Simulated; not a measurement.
# TiTe2 monolayer (2H): optical mode 2 E'' single part against strain, fitted and tested on a withheld row

System: TiTe2 monolayer (2H), 1 Ti and 2 Te in the cell.

Method: DFT PBE, scalar-relativistic, plane waves, PAW; PAW set soft_1. Settings shared by all rows: cutoff 420 eV, 12×12×1 k-mesh, Gaussian occupations, smearing width 0.01 eV. The width is clamped, so the contraction across the strain that a free sheet shows is left out. At strain (%) -3 and -2 the gap on the mesh is under 0.05 eV, where mesh and smearing no longer suit, so these members are left out. These are harmonic frequencies at zero temperature: anharmonic shifts, linewidths and thermal expansion are left out. Spin-orbit coupling is left out, which can matter for the heavy elements here. The starting cell was built on a prototype and not taken from a measurement. Only the zone centre was solved, so an instability at another wavevector cannot show here. In a sheet the LO-TO splitting vanishes at the zone centre, so no such term is missing here.

Optical modes are counted from below at rest and tracked from member to member by their patterns, and modes that stay within 0.3 cm⁻¹ of each other stand once; members with a gap under 0.05 eV are left out; the cell is clamped and the atoms are relaxed; all runs use 12×12×1 k points and Gaussian smearing of 0.01 eV.

Results; the value marked ? is withheld:

```tsv
strain (%)	optical mode 2 E'' single part (cm⁻¹)
-1	?
0	57.06
1	56.79
2	56.21
3	55.38
4	54.25
5	52.88
```

Q: What optical mode 2 E'' single part should the row at strain = -1 % hold? Fit a suitable law to the other rows.

**Law.** A mode that keeps its pattern shifts smoothly with strain, linearly at first; a parabola holds the slope and its change. In symbols, ω = c0 + c1 x + c2 x², x in %, with optical mode 2 E'' single part in cm⁻¹.

**Fit.** Least squares on 6 rows gives c0 = 57.0664, c1 = -0.15107 and c2 = -0.1375.

```tsv
strain (%)	computed	fit	computed − fit
0	57.06	57.066	-0.006
1	56.79	56.778	0.012
2	56.21	56.214	-0.004
3	55.38	55.376	0.004
4	54.25	54.262	-0.012
5	52.88	52.874	0.006
```

At zero strain the mode shifts by -0.151 cm⁻¹, or -0.265 %, for each percent of strain.

**Prediction.** At strain = -1 % the law predicts 57.080 cm⁻¹. The computed value is 56.98 cm⁻¹, 0.100 below the prediction (0.2 % of it). The row lies beyond the fitted rows, so this is an extrapolation. The miss is 12 times the rms residual of the fit, 0.008.

So the prediction fails: the law follows the fitted rows but not this one.

Measured cost of this study's runs, whether or not they are used above (PBE, TiTe2, 3 atoms, k-mesh 12×12×1, cutoff 420 eV), all on 4 threads of Arm Neoverse V1, shared host:

| run | runs | wall time |
| --- | --- | --- |
| cell relaxation | 2 | 21 to 38 s each |
| DFPT phonons | 7 | 93 s to 2.4 min each |
| relaxation of atoms | 6 | 50 to 53 s each |

[Logs are printed without paths, hosts, clocks, repeated set-up lines and the standing remarks that a program may print on its own settings, such as how far it seeks lower states.]

[Hosts, paths, dates, database ids (printed as entryN), source tags and the programs' standing remarks are cut or masked in the printed files.]
